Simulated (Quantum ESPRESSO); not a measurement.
# 1T-BiTeBr, 1 layer: a series in biaxial strain, part 4 of 7

Wanted: a table for 1T-BiTeBr, 1 layer against biaxial strain, and what can be fitted to it.

Quantum ESPRESSO 7.5; plane-wave DFT, PBE, GBRV ultrasoft pseudopotentials.

So far. Step 2 (Variable-cell relaxation of the reference):  The last row is no step: it is a fresh SCF in the final cell with a new plane-wave basis, +0 meV from the row before. Step 3 (Relaxing the ions, -4 %): The relaxation lowers the energy by 15 meV an atom.

### Step 6. Band structure, -4 %

Bands along a path place the edges.

Contents of m0.bands.in:

```
&control
  prefix = 'm0.bands'
  outdir = './out'
  pseudo_dir = './pseudo'
  calculation = 'bands'
  tefield = .true.
  dipfield = .true.
/
&system
  ibrav = 0
  nat = 3
  ntyp = 3
  ecutwfc = 40
  ecutrho = 200
  occupations = 'smearing'
  smearing = 'fd'
  degauss = 0.002
  edir = 3
  emaxpos = 0.97
  eopreg = 0.04
  eamp = 0.0
  nbnd = 20
/
&electrons
  conv_thr = 1e-07
  mixing_beta = 0.4
  electron_maxstep = 120
  mixing_mode = 'plain'
/
ATOMIC_SPECIES
  Br  79.9040  br_pbe_v1.4.uspp.F.UPF
  Bi  208.9804  bi_pbe_v1.uspp.F.UPF
  Te  127.6000  te_pbe_v1.uspp.F.UPF
CELL_PARAMETERS angstrom
  4.16974359360000 0.00000000000000 0.00000000000000
  -2.08487179680000 3.61110387936000 0.00000000000000
  0.00000000000000 0.00000000000000 18.11082310000000
ATOMIC_POSITIONS crystal
  Br  0.666666666700 0.333333333300 0.394206060800
  Bi  0.000000000000 0.000000000000 0.499836111600
  Te  0.333333333300 0.666666666700 0.600917426800
K_POINTS crystal_b
4
  0.0000000000 0.0000000000 0.0000000000 12
  0.5000000000 0.0000000000 0.0000000000 12
  0.3333333333 0.3333333333 0.0000000000 12
  0.0000000000 0.0000000000 0.0000000000 1
```

The run is started by

```bash
$ cp -r out/m0.scf.save out/m0.bands.save
$ cp out/m0.scf.xml out/m0.bands.xml
$ OMP_NUM_THREADS=1 mpirun -n 4 pw.x -nk 4 -in m0.bands.in > m0.bands.out
```

The log of the run:

```text
[banner, memory and clock lines left out]
Program PWSCF v.7.5 starts

          URL

     Presently no symmetry can be used with electric field

     Atomic positions and unit cell read from directory:
     ./out/m0.bands.save/

     G-vector sticks info

     bravais-lattice index     =            0
     lattice parameter (alat)  =       7.8797  a.u.
     unit-cell volume          =    1840.2809 (a.u.)^3
     number of atoms/cell      =            3
     number of atomic types    =            3
     number of electrons       =        28.00
     number of Kohn-Sham states=           20
     kinetic-energy cutoff     =      40.0000  Ry
     charge density cutoff     =     200.0000  Ry
     Exchange-correlation= SLA  PW   PBE  PBE
                           (   1   4   3   4   0   0   0)

     celldm(1)=   7.879673  celldm(2)=   0.000000  celldm(3)=   0.000000
     celldm(4)=   0.000000  celldm(5)=   0.000000  celldm(6)=   0.000000

     crystal axes: (cart. coord. in units of alat)
               a(1) = (   1.000000   0.000000   0.000000 )
               a(2) = (  -0.500000   0.866025   0.000000 )
               a(3) = (   0.000000   0.000000   4.343390 )

     reciprocal axes: (cart. coord. in units 2 pi/alat)
               b(1) = (  1.000000  0.577350 -0.000000 )
               b(2) = (  0.000000  1.154701  0.000000 )
               b(3) = (  0.000000 -0.000000  0.230235 )

     PseudoPot. # 1 for Br read from file:
     ./pseudo/br_pbe_v1.4.uspp.F.UPF
     Pseudo is Ultrasoft + core correction, Zval =  7.0
     Generated by new atomic code, or converted to UPF format
     Using radial grid of  879 points,  6 beta functions with:
                l(1) =   0
                l(2) =   0
                l(3) =   1
                l(4) =   1
                l(5) =   2
                l(6) =   2
     Q(r) pseudized with  8 coefficients,  rinner =    1.100   1.100   1.100
                                                       1.100   1.100

     PseudoPot. # 2 for Bi read from file:
     ./pseudo/bi_pbe_v1.uspp.F.UPF
     Pseudo is Ultrasoft + core correction, Zval = 15.0
     Generated by new atomic code, or converted to UPF format
     Using radial grid of  899 points,  6 beta functions with:
                l(1) =   0
                l(2) =   0
                l(3) =   1
                l(4) =   1
                l(5) =   2
                l(6) =   2
     Q(r) pseudized with  6 coefficients,  rinner =    1.000   1.000   1.000
                                                       1.000   1.000

     PseudoPot. # 3 for Te read from file:
     ./pseudo/te_pbe_v1.uspp.F.UPF
     Pseudo is Ultrasoft + core correction, Zval =  6.0
     Generated by new atomic code, or converted to UPF format
     Using radial grid of  891 points,  5 beta functions with:
                l(1) =   0
                l(2) =   0
                l(3) =   1
                l(4) =   1
                l(5) =   2
     Q(r) pseudized with  6 coefficients,  rinner =    1.800   1.800   1.800
                                                       1.800   1.800

     atomic species   valence    mass     pseudopotential
     Br                7.00    79.90400     Br( 1.00)
     Bi               15.00   208.98040     Bi( 1.00)
     Te                6.00   127.60000     Te( 1.00)

     No symmetry found

   Cartesian axes

     site n.     atom                  positions (alat units)
         1        Br     tau(   1) = (   0.5000000   0.2886751   1.7121907  )
         2        Bi     tau(   2) = (   0.0000000   0.0000000   2.1709832  )
         3        Te     tau(   3) = (  -0.0000000   0.5773503   2.6100188  )

     number of k points=    37  Fermi-Dirac smearing, width (Ry)=  0.0020
                       cart. coord. in units 2pi/alat
        k(    1) = (   0.0000000   0.0000000   0.0000000), wk =   0.0540541
        k(    2) = (   0.0416667   0.0240563   0.0000000), wk =   0.0540541
        k(    3) = (   0.0833333   0.0481125   0.0000000), wk =   0.0540541
        k(    4) = (   0.1250000   0.0721688   0.0000000), wk =   0.0540541
        k(    5) = (   0.1666667   0.0962250   0.0000000), wk =   0.0540541
        k(    6) = (   0.2083333   0.1202813   0.0000000), wk =   0.0540541
        k(    7) = (   0.2500000   0.1443376   0.0000000), wk =   0.0540541
        k(    8) = (   0.2916667   0.1683938   0.0000000), wk =   0.0540541
        k(    9) = (   0.3333333   0.1924501   0.0000000), wk =   0.0540541
        k(   10) = (   0.3750000   0.2165064   0.0000000), wk =   0.0540541
        k(   11) = (   0.4166667   0.2405626   0.0000000), wk =   0.0540541
        k(   12) = (   0.4583333   0.2646189   0.0000000), wk =   0.0540541
        k(   13) = (   0.5000000   0.2886751   0.0000000), wk =   0.0540541
        k(   14) = (   0.4861111   0.3127314   0.0000000), wk =   0.0540541
        k(   15) = (   0.4722222   0.3367877   0.0000000), wk =   0.0540541
        k(   16) = (   0.4583333   0.3608439   0.0000000), wk =   0.0540541
        k(   17) = (   0.4444444   0.3849002   0.0000000), wk =   0.0540541
        k(   18) = (   0.4305556   0.4089564   0.0000000), wk =   0.0540541
        k(   19) = (   0.4166667   0.4330127   0.0000000), wk =   0.0540541
        k(   20) = (   0.4027778   0.4570690   0.0000000), wk =   0.0540541
        k(   21) = (   0.3888889   0.4811252   0.0000000), wk =   0.0540541
        k(   22) = (   0.3750000   0.5051815   0.0000000), wk =   0.0540541
        k(   23) = (   0.3611111   0.5292377   0.0000000), wk =   0.0540541
        k(   24) = (   0.3472222   0.5532940   0.0000000), wk =   0.0540541
        k(   25) = (   0.3333333   0.5773503   0.0000000), wk =   0.0540541
        k(   26) = (   0.3055556   0.5292377   0.0000000), wk =   0.0540541
        k(   27) = (   0.2777778   0.4811252   0.0000000), wk =   0.0540541
        k(   28) = (   0.2500000   0.4330127   0.0000000), wk =   0.0540541
        k(   29) = (   0.2222222   0.3849002   0.0000000), wk =   0.0540541
        k(   30) = (   0.1944444   0.3367877   0.0000000), wk =   0.0540541
        k(   31) = (   0.1666667   0.2886751   0.0000000), wk =   0.0540541
        k(   32) = (   0.1388889   0.2405626   0.0000000), wk =   0.0540541
        k(   33) = (   0.1111111   0.1924501   0.0000000), wk =   0.0540541
        k(   34) = (   0.0833333   0.1443376   0.0000000), wk =   0.0540541
        k(   35) = (   0.0555556   0.0962250   0.0000000), wk =   0.0540541
        k(   36) = (   0.0277778   0.0481125   0.0000000), wk =   0.0540541
        k(   37) = (   0.0000000   0.0000000   0.0000000), wk =   0.0540541

     Dense  grid:    87917 G-vectors     FFT dimensions: (  36,  36, 160)

[...]
-24.1819 -24.1705 -24.1575 -24.1530 -24.1525 -15.8056 -13.2948 -10.1268
    -4.4447  -3.8833  -3.5140  -3.0699  -2.1380  -1.9047   0.5089   1.4377
     1.7582   3.7373   4.4085   4.6666

          k = 0.2500 0.1443 0.0000 (  7850 PWs)   bands (ev):

   -24.1831 -24.1674 -24.1594 -24.1529 -24.1510 -15.7496 -13.1621 -10.2337
    -4.7577  -4.0422  -3.6308  -3.1073  -2.2319  -2.0701   0.5452   1.5285
     1.8635   3.8318   4.3727   4.7694

          k = 0.2917 0.1684 0.0000 (  7860 PWs)   bands (ev):

   -24.1845 -24.1644 -24.1613 -24.1533 -24.1490 -15.6926 -13.0113 -10.3668
    -5.0427  -4.1902  -3.7432  -3.1072  -2.3160  -2.2591   0.6040   1.5931
     1.8501   3.8240   4.4249   4.9917

          k = 0.3333 0.1925 0.0000 (  7866 PWs)   bands (ev):

   -24.1858 -24.1630 -24.1617 -24.1535 -24.1471 -15.6384 -12.8473 -10.5222
    -5.2846  -4.3090  -3.8442  -3.1053  -2.4345  -2.3877   0.6670   1.6338
     1.7663   3.7229   4.6135   5.2638

          k = 0.3750 0.2165 0.0000 (  7876 PWs)   bands (ev):

   -24.1871 -24.1644 -24.1595 -24.1536 -24.1455 -15.5910 -12.6788 -10.6897
    -5.4756  -4.3928  -3.9283  -3.1276  -2.5627  -2.4452   0.7236   1.6562
     1.6590   3.6026   4.8760   5.5638

          k = 0.4167 0.2406 0.0000 (  7880 PWs)   bands (ev):

   -24.1881 -24.1654 -24.1580 -24.1534 -24.1442 -15.5541 -12.5213 -10.8507
    -5.6126  -4.4439  -3.9911  -3.1787  -2.6301  -2.4871   0.7685   1.5612
     1.6666   3.5007   5.1801   5.8754

          k = 0.4583 0.2646 0.0000 (  7856 PWs)   bands (ev):

   -24.1887 -24.1660 -24.1572 -24.1530 -24.1434 -15.5306 -12.4013 -10.9748
    -5.6948  -4.4692  -4.0299  -3.2312  -2.6543  -2.5126   0.7979   1.4937
     1.6705   3.4341   5.5084   6.1361

          k = 0.5000 0.2887 0.0000 (  7874 PWs)   bands (ev):

   -24.1890 -24.1663 -24.1570 -24.1528 -24.1431 -15.5226 -12.3547 -11.0232
    -5.7222  -4.4765  -4.0430  -3.2527  -2.6594  -2.5211   0.8083   1.4696
     1.6714   3.4109   5.7814   5.9372

          k = 0.4861 0.3127 0.0000 (  7874 PWs)   bands (ev):

   -24.1888 -24.1662 -24.1572 -24.1529 -24.1431 -15.5218 -12.3499 -11.0269
    -5.7175  -4.4799  -4.0694  -3.2466  -2.6577  -2.5268   0.8390   1.4558
     1.6749   3.4281   5.7873   5.9475

          k = 0.4722 0.3368 0.0000 (  7870 PWs)   bands (ev):

   -24.1883 -24.1661 -24.1576 -24.1531 -24.1432 -15.5195 -12.3357 -11.0381
    -5.7033  -4.4912  -4.1407  -3.2312  -2.6753  -2.5215   0.9267   1.4158
     1.6863   3.4797   5.8047   5.9761

          k = 0.4583 0.3608 0.0000 (  7874 PWs)   bands (ev):

   -24.1874 -24.1658 -24.1582 -24.1535 -24.1433 -15.5159 -12.3122 -11.0569
    -5.6800  -4.5147  -4.2380  -3.2126  -2.7346  -2.4834   1.0585   1.3546
     1.7075   3.5665   5.8324   6.0174

          k = 0.4444 0.3849 0.0000 (  7898 PWs)   bands (ev):

   -24.1862 -24.1655 -24.1592 -24.1539 -24.1434 -15.5110 -12.2796 -11.0834
    -5.6477  -4.5592  -4.3387  -3.1954  -2.8151  -2.4316   1.2109   1.2852
     1.7404   3.6897   5.8691   6.0636

          k = 0.4306 0.4090 0.0000 (  7896 PWs)   bands (ev):

   -24.1848 -24.1650 -24.1603 -24.1545 -24.1435 -15.5051 -12.2382 -11.1179
    -5.6071  -4.6342  -4.4236  -3.1841  -2.8939  -2.3838   1.1924   1.3852
     1.7893   3.8513   5.9127   6.1060

          k = 0.4167 0.4330 0.0000 (  7890 PWs)   bands (ev):

   -24.1831 -24.1644 -24.1615 -24.1551 -24.1436 -15.4986 -12.1886 -11.1604
    -5.5589  -4.7327  -4.4926  -3.1850  -2.9526  -2.3493   1.1154   1.5251
     1.8606   4.0532   5.9602   6.1346

          k = 0.4028 0.4571 0.0000 (  7902 PWs)   bands (ev):

   -24.1813 -24.1638 -24.1630 -24.1559 -24.1437 -15.4918 -12.1315 -11.2107
    -5.5049  -4.8353  -4.5592  -3.2014  -2.9801  -2.3319   1.0461   1.6274
     1.9543   4.2966   6.0070   6.1438

          k = 0.3889 0.4811 0.0000 (  7908 PWs)   bands (ev):

   -24.1795 -24.1646 -24.1631 -24.1566 -24.1438 -15.4852 -12.0683 -11.2680
    -5.4476  -4.9264  -4.6314  -3.2246  -2.9825  -2.3316   0.9896   1.6959
     2.0521   4.5801   6.0463   6.1411

          k = 0.3750 0.5052 0.0000 (  7896 PWs)   bands (ev):

   -24.1776 -24.1662 -24.1623 -24.1574 -24.1439 -15.4792 -12.0011 -11.3304
    -5.3929  -4.9942  -4.7101  -3.2425  -2.9736  -2.3442   0.9476   1.7433
     2.1325   4.8966   6.0697   6.1407

          k = 0.3611 0.5292 0.0000 (  7884 PWs)   bands (ev):

   -24.1758 -24.1677 -24.1615 -24.1582 -24.1440 -15.4743 -11.9344 -11.3936
    -5.3510  -5.0254  -4.7925  -3.2507  -2.9631  -2.3632   0.9199   1.7765
     2.1859   5.2266   6.0712   6.1515

          k = 0.3472 0.5533 0.0000 (  7880 PWs)   bands (ev):

   -24.1743 -24.1690 -24.1607 -24.1589 -24.1440 -15.4711 -11.8784 -11.4477
    -5.3316  -5.0092  -4.8742  -3.2514  -2.9566  -2.3799   0.9050   1.7972
     2.2132   5.5117   6.0707   6.1803

          k = 0.3333 0.5774 0.0000 (  7884 PWs)   bands (ev):

   -24.1737 -24.1696 -24.1603 -24.1593 -24.1441 -15.4699 -11.8540 -11.4715
    -5.3286  -4.9591  -4.9434  -3.2500  -2.9550  -2.3868   0.9006   1.8045
     2.2205   5.6205   6.0937   6.2364

          k = 0.3056 0.5292 0.0000 (  7890 PWs)   bands (ev):

   -24.1754 -24.1681 -24.1613 -24.1584 -24.1440 -15.4755 -11.9516 -11.3757
    -5.3189  -5.0715  -4.7723  -3.2676  -2.9488  -2.3572   0.9136   1.7745
     2.2048   5.4308   5.8475   6.0559

          k = 0.2778 0.4811 0.0000 (  7866 PWs)   bands (ev):

   -24.1777 -24.1662 -24.1622 -24.1574 -24.1439 -15.4939 -12.1507 -11.1807
    -5.2772  -5.1200  -4.5595  -3.3173  -2.9141  -2.2805   0.9435   1.6944
     2.1745   5.1265   5.5129   5.7873

          k = 0.2500 0.4330 0.0000 (  7886 PWs)   bands (ev):

   -24.1796 -24.1652 -24.1627 -24.1568 -24.1442 -15.5265 -12.3758 -10.9605
    -5.2150  -5.0712  -4.3377  -3.3479  -2.8679  -2.1800   0.9823   1.5878
     2.1322   4.8093   5.3007   5.4499

          k = 0.2222 0.3849 0.0000 (  7864 PWs)   bands (ev):

   -24.1808 -24.1651 -24.1625 -24.1559 -24.1451 -15.5729 -12.6028 -10.7399
    -5.1133  -4.9485  -4.1226  -3.3122  -2.8314  -2.0718   1.0243   1.4677
     2.0796   4.5239   5.1044   5.2117

          k = 0.1944 0.3368 0.0000 (  7858 PWs)   bands (ev):

   -24.1814 -24.1660 -24.1617 -24.1551 -24.1466 -15.6304 -12.8195 -10.5339
    -4.9463  -4.7843  -3.9287  -3.1969  -2.8032  -1.9657   1.0549   1.3356
     2.0294   4.2900   4.8148   5.1608

          k = 0.1667 0.2887 0.0000 (  7866 PWs)   bands (ev):

   -24.1816 -24.1677 -24.1603 -24.1542 -24.1488 -15.6952 -13.0178 -10.3535
    -4.7182  -4.5769  -3.7682  -3.0408  -2.7432  -1.8696   1.0482   1.1969
     1.9869   4.0916   4.6165   4.9810

          k = 0.1389 0.2406 0.0000 (  7854 PWs)   bands (ev):

   -24.1813 -24.1699 -24.1585 -24.1533 -24.1512 -15.7621 -13.1924 -10.2055
    -4.4596  -4.3030  -3.6473  -2.9383  -2.5674  -1.7921   0.9815   1.0742
     1.9195   3.8981   4.5392   4.7707

          k = 0.1111 0.1925 0.0000 (  7836 PWs)   bands (ev):

   -24.1808 -24.1724 -24.1565 -24.1536 -24.1525 -15.8257 -13.3395 -10.0924
    -4.1927  -3.9768  -3.5538  -2.8697  -2.3133  -1.7444   0.8838   0.9708
     1.7610   3.7105   4.4468   4.7698

          k = 0.0833 0.1443 0.0000 (  7816 PWs)   bands (ev):

   -24.1802 -24.1750 -24.1557 -24.1544 -24.1520 -15.8810 -13.4563 -10.0120
    -3.9371  -3.6945  -3.4291  -2.7493  -2.0750  -1.7399   0.8174   0.8628
     1.4846   3.5424   4.3153   4.9225

          k = 0.0556 0.0962 0.0000 (  7812 PWs)   bands (ev):

   -24.1797 -24.1772 -24.1570 -24.1529 -24.1517 -15.9238 -13.5409  -9.9599
    -3.7809  -3.4754  -3.2689  -2.5201  -1.9018  -1.7805   0.6469   0.8662
     1.1866   3.4029   4.2132   4.7880

          k = 0.0278 0.0481 0.0000 (  7787 PWs)   bands (ev):

   -24.1793 -24.1787 -24.1578 -24.1517 -24.1514 -15.9507 -13.5922  -9.9311
    -3.7380  -3.2566  -3.1808  -2.2812  -1.8082  -1.8040   0.3633   0.9385
     1.0218   3.3057   4.1426   4.6493

          k = 0.0000 0.0000 0.0000 (  7803 PWs)   bands (ev):

   -24.1793 -24.1793 -24.1581 -24.1513 -24.1513 -15.9599 -13.6094  -9.9220
    -3.7309  -3.1566  -3.1566  -2.2162  -1.7744  -1.7744   0.2087   0.9785
     0.9785   3.2697   4.1151   4.5953

     XML data file, pseudopotentials, collected wavefunctions

                                        0.00s GPU  (     472 calls)
[key lines of the parts left out:]
Dipole field          0.0010 Ry au,
```

Run time: 21 s. Hardware: 4 MPI ranks of Arm Neoverse V1, shared host; peak memory 0.35 GiB.

Read from the output:

| Quantity | Value |
| --- | --- |
| conduction bottom, on the run's zero | 0.2087 eV |

Band numbers count within the set of bands kept for display. Electronic bands along the path, in eV, zero at the highest filled level of the SCF mesh; v1 is the highest filled band, c1 the lowest empty one:

```csv
point,v4,v3,v2,v1,c1,c2,c3,c4
Γ,-1.42,-0.48,-0.03,-0.03,1.95,2.72,2.72,5.01
halfway,-1.89,-1.37,-0.49,-0.33,2.29,3.27,3.60,5.57
M,-2.30,-1.51,-0.92,-0.78,2.55,3.21,3.41,5.15
halfway,-2.75,-1.45,-1.21,-0.61,2.86,3.27,3.60,5.79
K,-3.20,-1.51,-1.22,-0.65,2.64,3.54,3.96,7.36
halfway,-2.03,-1.30,-1.00,-0.13,2.79,2.94,3.73,5.83
Γ,-1.42,-0.48,-0.03,-0.03,1.95,2.72,2.72,5.01
```

Along this path the valence top lies between K and Γ and the conduction bottom at Γ.

[end of part 4 of 7]

[Logs are printed without paths, hosts, clocks, repeated set-up lines and the standing remarks that a program may print on its own settings, such as how far it seeks lower states.]

[Hosts, paths, dates, database ids (printed as entryN), source tags and the programs' standing remarks are cut or masked in the printed files.]

[Maps of the electrostatic potential energy from the unnamed code leave out the sawtooth potential of an applied field or a dipole correction, so their vacuum need not be flat; planar profiles and work functions include it.]
